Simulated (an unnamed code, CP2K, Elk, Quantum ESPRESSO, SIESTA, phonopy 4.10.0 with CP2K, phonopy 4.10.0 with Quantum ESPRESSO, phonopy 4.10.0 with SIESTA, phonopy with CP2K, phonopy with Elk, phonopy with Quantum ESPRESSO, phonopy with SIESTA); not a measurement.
# BiP (Fm-3m): zone-centre modes from displaced atoms

Wanted: relaxed cell and Γ modes of BiP (Fm-3m), from more than one program.

Program: Quantum ESPRESSO 7.5. Level of theory: DFT LDA, scalar-relativistic, plane waves, JTH PAW pseudopotentials (first level). Results are calculated unless marked as measured.

Most raw output is cut from this account.

The structure was built from a prototype and need not be the compound's stable phase.

## Step 1: Set-up

Symmetry: Fm-3m, No. 225, cubic system. The conventional cell has a = 5.960 Å, b = 5.960 Å, c = 5.960 Å, α = 90.00°, β = 90.00°, γ = 90.00°. Nearest to Bi lie 6 P at 2.98 Å. Nearest to P lie 6 Bi at 2.98 Å. Farther neighbours are not listed.

## Step 2: A first look

A cheap run with smearing and empty bands tells whether the crystal has a gap, which sets the smearing width and the k meshes later on.

This step: DFT LDA, scalar-relativistic, plane waves, PAW; PAW set soft_1 (unnamed code).

File input.yaml:

```yaml
crystal:
  lattice:
    - [0.0, 2.98, 2.98]
    - [2.98, 0.0, 2.98]
    - [2.98, 2.98, 0.0]
  atoms:
    - { symbol: Bi, position: [0.0, 0.0, 0.0] }
    - { symbol: P, position: [0.5, 0.5, 0.5] }
kpoints:
  mp_grid: { grid: [6, 6, 6] }
hamiltonian:
  xc: lda
  pseudopotentials: { kind: paw, paw: { folder: soft_1 }, xc_functional: pbe }
scf:
  occupations: { method: gaussian, width: 0.1 }
output:
  forces: true
  stress: true
  eigenvalues: true
```

Launch:

```
dft run input.yaml --threads 2 --pin off --max-ram 5120MiB --backend cpu --events-out ev --progress --plain --runs-dir out
```

It took 0.26 s on 2 threads of AMD EPYC 9B45 (Zen 5), shared host; peak memory 0.33 GiB.

Numbers from this step:

```yaml
pressure: -7.248 GPa
volume_per_atom: 26.46 Å³
gap_on_the_k_mesh: 0.03825 eV
```

A gap of 0.038 eV on this mesh is too small to trust, so smearing is kept; the start stands at -7.2 GPa.

## Step 3: The level's own cell, Quantum ESPRESSO LDA

A level has its own equilibrium cell, which is sought here; levels that aren't relaxed below take the first one's cell. Plane waves with JTH PAW potentials: the basis doesn't move with the atoms and converges with the cutoff.

This step: DFT LDA, scalar-relativistic, plane waves, JTH PAW pseudopotentials (Quantum ESPRESSO 7.5).

File relax.py:

```python
import os
import numpy as np
from ase.io import read, write
from ase.calculators.espresso import Espresso, EspressoProfile
from ase.constraints import FixSymmetry
from ase.optimize import BFGS
from ase.filters import FrechetCellFilter

def calculator(label):
    return Espresso(profile=EspressoProfile(command='mpirun -n 2 pw.x -nk 2', pseudo_dir=os.path.abspath('pseudo')), directory=label,
                    pseudopotentials={'Bi': 'Bi.upf', 'P': 'P.upf'}, kpts=(12, 12, 12),
                    input_data=dict(ecutwfc=54.0, ecutrho=270.0, occupations='smearing', smearing='fd', degauss=0.00735, conv_thr=1e-10,
                                    mixing_beta=0.7, electron_maxstep=200, tprnfor=True, tstress=True))

atoms = read('POSCAR')
atoms.set_constraint(FixSymmetry(atoms, symprec=1e-3))
atoms.calc = calculator('relax')
opt = BFGS(FrechetCellFilter(atoms), trajectory='relax.traj')
if not opt.run(fmax=0.002, steps=80):
    raise RuntimeError('relaxation not converged')
print('cell', atoms.cell.cellpar().round(4), 'volume per atom', round(atoms.get_volume() / len(atoms), 4))
```

File POSCAR:

```
Bi P 
 1.0000000000000000
     0.0000000000000000    2.9800000000000000    2.9800000000000000
     2.9800000000000000    0.0000000000000000    2.9800000000000000
     2.9800000000000000    2.9800000000000000    0.0000000000000000
 Bi  P  
   1   1
Direct
  0.0000000000000000  0.0000000000000000 -0.0000000000000000
  0.5000000000000000  0.5000000000000000  0.5000000000000000
```

Launch:

```
python relax.py
```

Hardware: 2 MPI ranks.

Step by step:

| step | energy less that of the first step (eV) | volume (Å³) |
| --- | --- | --- |
| 1 | 0.0000 | 52.93 |
| 2 | -0.0599 | 51.50 |
| 3 | -0.1443 | 46.20 |
| 4 | -0.1489 | 46.99 |
| 5 | -0.1488 | 46.91 |

| conventional cell, symmetrised | before | after | change |
| --- | --- | --- | --- |
| a (Å) | 5.960 | 5.725 | -3.9 % |
| b (Å) | 5.960 | 5.725 | -3.9 % |
| c (Å) | 5.960 | 5.725 | -3.9 % |
| volume (Å³/atom) | 26.46 | 23.45 | -11.4 % |

Final coordinates:

```cif
data_structure
_symmetry_space_group_name_H-M 'P 1'
_symmetry_Int_Tables_number 1
_cell_length_a 4.0482
_cell_length_b 4.0482
_cell_length_c 4.0482
_cell_angle_alpha 60.000
_cell_angle_beta 60.000
_cell_angle_gamma 60.000
_cell_volume 46.91
loop_
_atom_site_label
_atom_site_type_symbol
_atom_site_fract_x
_atom_site_fract_y
_atom_site_fract_z
_atom_site_occupancy
Bi1 Bi 0.00000 0.00000 0.00000 1
P2 P 0.50000 0.50000 0.50000 1
```

Numbers from this step:

| Item | Value |
| --- | --- |
| volume per atom | 23.45 Å³ |

The cutoff is raised for this step, since the stress converges more slowly than the forces and a low one would shrink the cell.

## Step 4: Displaced cells, Quantum ESPRESSO LDA (own cell)

At the zone centre all cells move alike, so single atoms of the unit cell are moved, by 0.02 Å along the few directions that symmetry leaves unlike.

File forces.py:

```python
import os
import numpy as np
from ase.io import read, write
from ase.calculators.espresso import Espresso, EspressoProfile
from glob import glob

def calculator(label):
    return Espresso(profile=EspressoProfile(command='mpirun -n 2 pw.x -nk 2', pseudo_dir=os.path.abspath('pseudo')), directory=label,
                    pseudopotentials={'Bi': 'Bi.upf', 'P': 'P.upf'}, kpts=(12, 12, 12),
                    input_data=dict(ecutwfc=40.0, ecutrho=200.0, occupations='smearing', smearing='fd', degauss=0.00735, conv_thr=1e-10,
                                    mixing_beta=0.7, electron_maxstep=200, tprnfor=True, tstress=False))

forces = []
for name in sorted(glob('POSCAR-*')):
    atoms = read(name, format='vasp')
    atoms.calc = calculator(name.replace('POSCAR', 'disp'))
    forces.append(atoms.get_forces())
    print(name, 'energy', round(atoms.get_potential_energy(), 6), 'eV  largest force', round(float(abs(forces[-1]).max()), 5), 'eV/A', flush=True)
np.save('forces.npy', np.array(forces))
```

File POSCAR:

```
Bi P 
 1.0000000000000000
     0.0000000000000000    2.8624963999999986    2.8624963999999999
     2.8624963999999999    0.0000000000000000    2.8624963999999995
     2.8624963999999999    2.8624963999999991    0.0000000000000000
 Bi  P  
   1   1
Direct
  0.0000000000000000  0.0000000000000000  0.0000000000000000
  0.4999999999999999  0.5000000000000000  0.4999999999999999
```

File displace.py:

```python
import phonopy
from phonopy.interface.calculator import read_crystal_structure, write_supercells_with_displacements

cell, info = read_crystal_structure('POSCAR', interface_mode='vasp')
ph = phonopy.Phonopy(cell, supercell_matrix=[1, 1, 1], primitive_matrix='P')
ph.generate_displacements(distance=0.02)
write_supercells_with_displacements('vasp', ph.supercell, ph.supercells_with_displacements)
ph.save('phonopy_disp.yaml')
print(len(ph.supercells_with_displacements), 'displaced supercells of', len(ph.supercell), 'atoms')
```

Launch:

```
python displace.py
python forces.py
```

Hardware: 2 MPI ranks.

The largest force component is 0.033 eV/Å. The forces are taken at 40 Ry, well under the cutoff of the relaxation, so they carry a larger basis error.

## Step 5: Force constants by phonopy, Quantum ESPRESSO LDA (own cell)

Forces over shifts give the constants, symmetry fills in the rest, and the drift of the forces is removed so that the acoustic modes vanish at Γ.

File phonons.py:

```python
import numpy as np
import phonopy

ph = phonopy.load('phonopy_disp.yaml', produce_fc=False, is_nac=False)
f = np.load('forces.npy')
ph.forces = f - f.mean(axis=1, keepdims=True)
ph.produce_force_constants()
ph.symmetrize_force_constants()
ph.run_qpoints([[0, 0, 0]])
print('THz', np.round(ph.qpoints.frequencies[0], 3))
ph.set_irreps([0, 0, 0], degeneracy_tolerance=0.05)
ph.show_irreps()
```

Launch:

```
python phonons.py
```

Numbers from this step:

| Property | Result |
| --- | --- |
| highest optical zone-centre mode (no LO-TO term) | -152.7 cm⁻¹ |
| lowest optical zone-centre mode | -152.7 cm⁻¹ |

No LO-TO term; unit eigenvectors of the mass-weighted matrix. The modes at Γ (shares of kinetic energy by element, %) (negative means imaginary):

| mode | frequency (cm⁻¹) | symmetry | Bi % | P % |
| --- | --- | --- | --- | --- |
| 1 | -152.7 | T1u | 13 | 87 |
| 2 | -152.7 | T1u | 13 | 87 |
| 3 | -152.7 | T1u | 13 | 87 |
| 4 | 0.0 | T1u | 87 | 13 |
| 5 | 0.0 | T1u | 87 | 13 |
| 6 | 0.0 | T1u | 87 | 13 |

Displacements in mode 2 (-152.7 cm⁻¹), the largest set to 1:
```
Bi1  0.00 -0.11 -0.15
P2   0.00  0.71  1.00
```

The lowest optical mode at Γ is imaginary, 153i cm⁻¹.

## Step 6: The level's own cell, SIESTA LDA TZP

A level has its own equilibrium cell, which is sought here; levels that aren't relaxed below take the first one's cell. Strictly confined atomic orbitals (TZP) keep the basis small; forces then carry an error of the basis and a ripple from the real-space grid.

This step: DFT LDA, numerical atomic orbitals (TZP), PseudoDojo norm-conserving pseudopotentials converted to PSML (SIESTA 5.4.2).

File relax.py:

```python
import os
import numpy as np
from ase.io import read, write
from ase.units import Rydberg
from ase.calculators.siesta import Siesta
from ase.calculators.siesta.parameters import Species
from ase.constraints import FixSymmetry
from ase.optimize import BFGS
from ase.filters import FrechetCellFilter

def calculator(label):
    return Siesta(label='siesta', directory=label, command='mpirun -n 2 siesta < PREFIX.fdf > PREFIX.out', xc='PW92', basis_set='TZP',
                  energy_shift=0.005 * Rydberg, mesh_cutoff=800 * Rydberg, spin='non-polarized', pseudo_path=os.path.abspath('pseudo'), symlink_pseudos=True,
                  species=[Species(symbol=e, basis_set='TZP', pseudopotential=e + '.psml') for e in ['Bi', 'P']],
                  fdf_arguments={'kgrid.MonkhorstPack': ['12 0 0 0.0', '0 12 0 0.0', '0 0 12 0.0'], 'SCF.DM.Tolerance': 1e-6, 'MaxSCFIterations': 200, 'SCF.MustConverge': True,
                                 'ElectronicTemperature': '0.1 eV', 'SCF.Mixer.Weight': 0.2, 'SCF.Mixer.History': 8, 'Diag.ParallelOverK': True,
                                 'Grid.CellSampling': ['0.5 0.5 0.0', '0.5 0.0 0.5', '0.0 0.5 0.5']})

atoms = read('POSCAR')
atoms.set_constraint(FixSymmetry(atoms, symprec=1e-3))
atoms.calc = calculator('relax')
opt = BFGS(FrechetCellFilter(atoms), trajectory='relax.traj')
if not opt.run(fmax=0.002, steps=80):
    raise RuntimeError('relaxation not converged')
print('cell', atoms.cell.cellpar().round(4), 'volume per atom', round(atoms.get_volume() / len(atoms), 4))
```

POSCAR is that of step 4.

Launch:

```
python relax.py
```

Hardware: 2 MPI ranks.

The steps of the relaxation:

| step | energy less that of the first step (eV) | volume (Å³) |
| --- | --- | --- |
| 1 | 0.0000 | 46.91 |
| 2 | -0.0011 | 47.08 |
| 3 | -0.0023 | 47.55 |
| 4 | -0.0023 | 47.56 |

| conventional cell, symmetrised | before | after | change |
| --- | --- | --- | --- |
| a (Å) | 5.725 | 5.751 | +0.5 % |
| b (Å) | 5.725 | 5.751 | +0.5 % |
| c (Å) | 5.725 | 5.751 | +0.5 % |
| volume (Å³/atom) | 23.45 | 23.78 | +1.4 % |

The relaxed structure:

```
CELL_PARAMETERS angstrom
0.00000 2.87573 2.87573
2.87573 0.00000 2.87573
2.87573 2.87573 0.00000
ATOMIC_POSITIONS crystal
Bi 0.00000 0.00000 0.00000
P 0.50000 0.50000 0.50000
```

Numbers from this step:

| Property | Result |
| --- | --- |
| volume per atom | 23.78 Å³ |

Its volume is 1.4 % above that of the first level.

## Step 7: Forces on displaced atoms, SIESTA LDA TZP (own cell)

File forces.py:

```python
import os
import numpy as np
from ase.io import read, write
from ase.units import Rydberg
from ase.calculators.siesta import Siesta
from ase.calculators.siesta.parameters import Species
from glob import glob

def calculator(label):
    return Siesta(label='siesta', directory=label, command='mpirun -n 2 siesta < PREFIX.fdf > PREFIX.out', xc='PW92', basis_set='TZP',
                  energy_shift=0.005 * Rydberg, mesh_cutoff=800 * Rydberg, spin='non-polarized', pseudo_path=os.path.abspath('pseudo'), symlink_pseudos=True,
                  species=[Species(symbol=e, basis_set='TZP', pseudopotential=e + '.psml') for e in ['Bi', 'P']],
                  fdf_arguments={'kgrid.MonkhorstPack': ['12 0 0 0.0', '0 12 0 0.0', '0 0 12 0.0'], 'SCF.DM.Tolerance': 1e-6, 'MaxSCFIterations': 200, 'SCF.MustConverge': True,
                                 'ElectronicTemperature': '0.1 eV', 'SCF.Mixer.Weight': 0.2, 'SCF.Mixer.History': 8, 'Diag.ParallelOverK': True,
                                 'Grid.CellSampling': ['0.5 0.5 0.0', '0.5 0.0 0.5', '0.0 0.5 0.5']})

forces = []
for name in sorted(glob('POSCAR-*')):
    atoms = read(name, format='vasp')
    atoms.calc = calculator(name.replace('POSCAR', 'disp'))
    forces.append(atoms.get_forces())
    print(name, 'energy', round(atoms.get_potential_energy(), 6), 'eV  largest force', round(float(abs(forces[-1]).max()), 5), 'eV/A', flush=True)
np.save('forces.npy', np.array(forces))
```

File POSCAR:

```
Bi P 
 1.0000000000000000
     0.0000000000000000    2.8757343999999994    2.8757344000000002
     2.8757343999999994    0.0000000000000000    2.8757344000000007
     2.8757343999999994    2.8757343999999998    0.0000000000000000
 Bi  P  
   1   1
Direct
  0.0000000000000000 -0.0000000000000000  0.0000000000000000
  0.5000000000000001  0.5000000000000000  0.4999999999999999
```

displace.py is that of step 4.

Launch:

```
python displace.py
python forces.py
```

Worked out from the results:

```yaml
net_force_left_over_by_displaced_cell: 4.00e-5, 2.00e-5 eV/Å
```

The largest force component is 0.034 eV/Å.

## Step 8: From forces to phonons, SIESTA LDA TZP (own cell)

phonons.py is that of step 5.

Launch:

```
python phonons.py
```

Worked out from the results:

```
highest optical zone-centre mode (no LO-TO term) : -154.9 cm⁻¹
lowest optical zone-centre mode                  : -154.9 cm⁻¹
```

No LO-TO term; unit eigenvectors of the mass-weighted matrix. The modes at Γ (shares of kinetic energy by element, %) (negative means imaginary):

| mode | frequency (cm⁻¹) | symmetry | Bi % | P % |
| --- | --- | --- | --- | --- |
| 1 | -154.9 | T1u | 13 | 87 |
| 2 | -154.9 | T1u | 13 | 87 |
| 3 | -154.9 | T1u | 13 | 87 |
| 4 | 0.0 | T1u | 87 | 13 |
| 5 | 0.0 | T1u | 87 | 13 |
| 6 | 0.0 | T1u | 87 | 13 |

The highest optical mode goes from 152.7i cm⁻¹ in the first level to 154.9i cm⁻¹, in a cell 1.4 % larger, which alone would push it that way.

## Step 9: The two compared: Quantum ESPRESSO LDA JTH PAW 40 (own cell) and SIESTA LDA TZP (own cell)

Modes are matched by rank at each shared wavevector, so modes of unlike symmetry can be paired where their order differs.

Worked out from the results:

```yaml
root_mean_square_difference: 2.23 cm⁻¹
largest_difference: 2.23 cm⁻¹
```

Mode numbers are those of the first run; the acoustic modes at Γ are left out. Frequencies side by side, by row:

| q (reciprocal lattice) | mode | Quantum ESPRESSO LDA JTH PAW 40 (own cell) (cm⁻¹) | SIESTA LDA TZP (own cell) (cm⁻¹) |
| --- | --- | --- | --- |
| 0 0 0 | 1 | -152.7 | -154.9 |
| 0 0 0 | 2 | -152.7 | -154.9 |
| 0 0 0 | 3 | -152.7 | -154.9 |

The largest difference on the solved modes is 2.2 cm⁻¹, 1.5 % of the first level's largest frequency in size.

## Step 10: Displaced cells, CP2K LDA DZVP-MOLOPT-SR-GTH

Gaussian orbitals (DZVP-MOLOPT-SR-GTH) carry the states and a plane-wave grid the density; both limit the forces.

This step: DFT LDA, Gaussian and plane waves, DZVP-MOLOPT-SR-GTH basis, GTH pseudopotentials (CP2K 2026.2).

File forces.py:

```python
import os
import numpy as np
from ase.io import read, write
from ase.units import Rydberg
from ase.calculators.cp2k import CP2K
from glob import glob

INP = '''&FORCE_EVAL
 &DFT
  &XC
   &XC_FUNCTIONAL PADE
   &END
  &END
  &MGRID
   REL_CUTOFF 60
  &END
  &QS
   EPS_DEFAULT 1E-12
  &END
  &KPOINTS
   SCHEME MONKHORST-PACK 12 12 12
   GAMMA_CENTERED T
  &END
  &SCF
   EPS_SCF 2E-8
   SCF_GUESS ATOMIC
   ADDED_MOS 8
   &DIAGONALIZATION
   &END
   &MIXING
    METHOD BROYDEN_MIXING
    ALPHA 0.2
    NBUFFER 10
   &END
   &SMEAR
    METHOD FERMI_DIRAC
    ELECTRONIC_TEMPERATURE 1160
   &END
  &END
 &END
&END'''

def calculator(label):
    return CP2K(command='mpirun -n 2 cp2k.psmp -s', label=label, xc=None, basis_set='DZVP-MOLOPT-SR-GTH', basis_set_file='BASIS_MOLOPT',
                potential_file='GTH_POTENTIALS', pseudo_potential='GTH-PADE', cutoff=800 * Rydberg, max_scf=200,
                stress_tensor=False, print_level='MEDIUM', inp=INP)

forces = []
for name in sorted(glob('POSCAR-*')):
    atoms = read(name, format='vasp')
    atoms.calc = calculator(name.replace('POSCAR', 'disp'))
    forces.append(atoms.get_forces())
    print(name, 'energy', round(atoms.get_potential_energy(), 6), 'eV  largest force', round(float(abs(forces[-1]).max()), 5), 'eV/A', flush=True)
    atoms.calc.close()
np.save('forces.npy', np.array(forces))
```

File POSCAR:

```
Bi P 
 1.0000000000000000
     0.0000000000000000    2.8624963999999986    2.8624963999999999
     2.8624963999999999    0.0000000000000000    2.8624963999999995
     2.8624963999999999    2.8624963999999991    0.0000000000000000
 Bi  P  
   1   1
Direct
  0.0000000000000000  0.0000000000000000  0.0000000000000000
  0.4999999999999999  0.5000000000000000  0.4999999999999999
```

displace.py is that of step 7.

Launch:

```
python displace.py
python forces.py
```

Hardware: 2 MPI ranks.

Numbers from this step:

| Item | Value |
| --- | --- |
| net force left over, by displaced cell | 0, 0 eV/Å |

The largest force component is 0.042 eV/Å.

## Step 11: From forces to phonons, CP2K LDA DZVP-MOLOPT-SR-GTH

phonons.py is that of step 8.

Launch:

```
python phonons.py
```

Worked out from the results:

| Item | Value |
| --- | --- |
| highest optical zone-centre mode (no LO-TO term) | -173.1 cm⁻¹ |
| lowest optical zone-centre mode | -173.1 cm⁻¹ |

No LO-TO term; unit eigenvectors of the mass-weighted matrix. Modes at Γ, with each element's share of the kinetic energy (negative means imaginary):

| mode | frequency (cm⁻¹) | symmetry | Bi % | P % |
| --- | --- | --- | --- | --- |
| 1 | -173.1 | T1u | 13 | 87 |
| 2 | -173.1 | T1u | 13 | 87 |
| 3 | -173.1 | T1u | 13 | 87 |
| 4 | 0.0 | T1u | 87 | 13 |
| 5 | 0.0 | T1u | 87 | 13 |
| 6 | 0.0 | T1u | 87 | 13 |

The highest optical mode goes from 153i cm⁻¹ in the first level to 173i cm⁻¹ in the same cell.

## Step 12: The two compared: Quantum ESPRESSO LDA JTH PAW 40 (own cell) and CP2K LDA DZVP-MOLOPT-SR-GTH 800

Worked out from the results:

| Quantity | Value |
| --- | --- |
| root-mean-square difference | 20.36 cm⁻¹ |
| largest difference | 20.36 cm⁻¹ |

Optical modes, paired by symmetry label. Frequencies side by side, by row:

| q (reciprocal lattice) | mode | Quantum ESPRESSO LDA JTH PAW 40 (own cell) (cm⁻¹) | CP2K LDA DZVP-MOLOPT-SR-GTH 800 (cm⁻¹) |
| --- | --- | --- | --- |
| 0 0 0 | 1 | -152.7 | -173.1 |
| 0 0 0 | 2 | -152.7 | -173.1 |
| 0 0 0 | 3 | -152.7 | -173.1 |

The largest difference on the solved modes is 20.4 cm⁻¹, 13 % of the first level's largest frequency in size, on a mode that goes from 153i to 173i cm⁻¹.

[end of part 1 of 2]

[Host names and launcher messages were left out of these logs when they were recorded.]

[Logs are printed without paths, hosts, clocks, repeated set-up lines and the standing remarks that a program may print on its own settings, such as how far it seeks lower states.]

[Hosts, paths, dates, database ids (printed as entryN), source tags and the programs' standing remarks are cut or masked in the printed files.]
